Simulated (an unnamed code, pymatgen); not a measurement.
**Indexing a powder pattern**

The list is the powder pattern of one crystalline phase, taken with neutrons of λ = 1.225 Å (absorption by In left out). Its formula is LaIn2Si2. Its calculated density is 5.91 g/cm³.

Calculated pattern (pymatgen): kinematic powder neutron diffraction, constant wavelength, bound coherent scattering lengths of natural elements, Lorentz factor 1/(sin² θ cos θ), nuclear scattering alone, no thermal factor. Listed are lines of intensity 0.5 or more between 10° and 70°, the first 20.

2θ in degrees (relative intensity): 11.322 (3.8), 17.036 (0.9), 22.756 (9.3), 22.784 (11), 23.480 (28), 25.510 (100), 32.421 (4.9), 32.441 (50), 32.928 (42), 34.426 (2.2), 34.464 (1.7), 39.995 (13), 40.435 (20), 41.684 (7.5), 43.731 (17), 46.478 (5.2), 46.537 (26), 46.898 (45), 48.025 (4.9), 48.054 (1.0)

**Task.** Index the lines, give the cell and say what the absences tell of the space group.

The lines index on tetragonal axes, where 1/d² = (h² + k²)/a² + l²/c². Least squares over the listed lines gives 1/a² = 0.051997 and 1/c² = 0.006484 Å⁻².

| 2θ (°) | 1/d² obs | hkl | 1/d² calc |
| --- | --- | --- | --- |
| 11.322 | 0.02594 | 002 | 0.02594 |
| 17.036 | 0.05848 | 101 | 0.05848 |
| 22.756 | 0.10374 | 004 | 0.10375 |
| 22.784 | 0.10399 | 110 | 0.10399 |
| 23.480 | 0.11036 | 103 | 0.11035 |
| 25.510 | 0.12993 | 112 | 0.12993 |
| 32.421 | 0.20774 | 114 | 0.20774 |
| 32.441 | 0.20799 | 200 | 0.20799 |
| 32.928 | 0.21411 | 105 | 0.21410 |
| 34.426 | 0.23343 | 006 | 0.23343 |
| 34.464 | 0.23393 | 202 | 0.23393 |
| 39.995 | 0.31174 | 204 | 0.31173 |
| 40.435 | 0.31834 | 213 | 0.31834 |
| 41.684 | 0.33743 | 116 | 0.33742 |
| 43.731 | 0.36972 | 107 | 0.36972 |
| 46.478 | 0.41498 | 008 | 0.41498 |
| 46.537 | 0.41598 | 220 | 0.41598 |
| 46.898 | 0.42209 | 215 | 0.42209 |
| 48.025 | 0.44141 | 206 | 0.44142 |
| 48.054 | 0.44191 | 222 | 0.44191 |

Cell: a = 4.3854 Å, c = 12.4187 Å; volume 238.8 Å³.

All indices obey h+k+l=2n, so the lattice is body-centred (I). The space group sets no further condition on zones or rows. Absences alone leave I4, I-4, I4/m, I422, I4mm, I-4m2, I-42m and I4/mmm; intensities must choose among them.

Z = ρV/(1.6605 M) = 5.91 × 238.8/(1.6605 × 424.71) = 2.00, so Z = 2.

The structure behind the pattern is LaIn2Si2 in I4/mmm (no. 139):

```
site  atom    x    y       z
  2a    La    0    0       0
  4d    In  1/2    0     1/4
  4e    Si  1/2  1/2  0.0920
```

A made-up structure: cell and coordinates come from a PBE relaxation of a made-up starting structure.

Run times and hardware (LaIn2Si2), all on 4 threads of Arm Neoverse V2, shared host:

| program | run | level | atoms | k-mesh | cutoff | wall time |
| --- | --- | --- | --- | --- | --- | --- |
| pymatgen | neutron powder pattern | – | – | – | – | 1.2 s |
| unnamed code | cell relaxation | PBE | 5 | 8×8×8 | 420 eV | 24 s |

[Logs are printed without paths, hosts, clocks, repeated set-up lines and the standing remarks that a program may print on its own settings, such as how far it seeks lower states.]

[A formula made up here can match a known compound.]
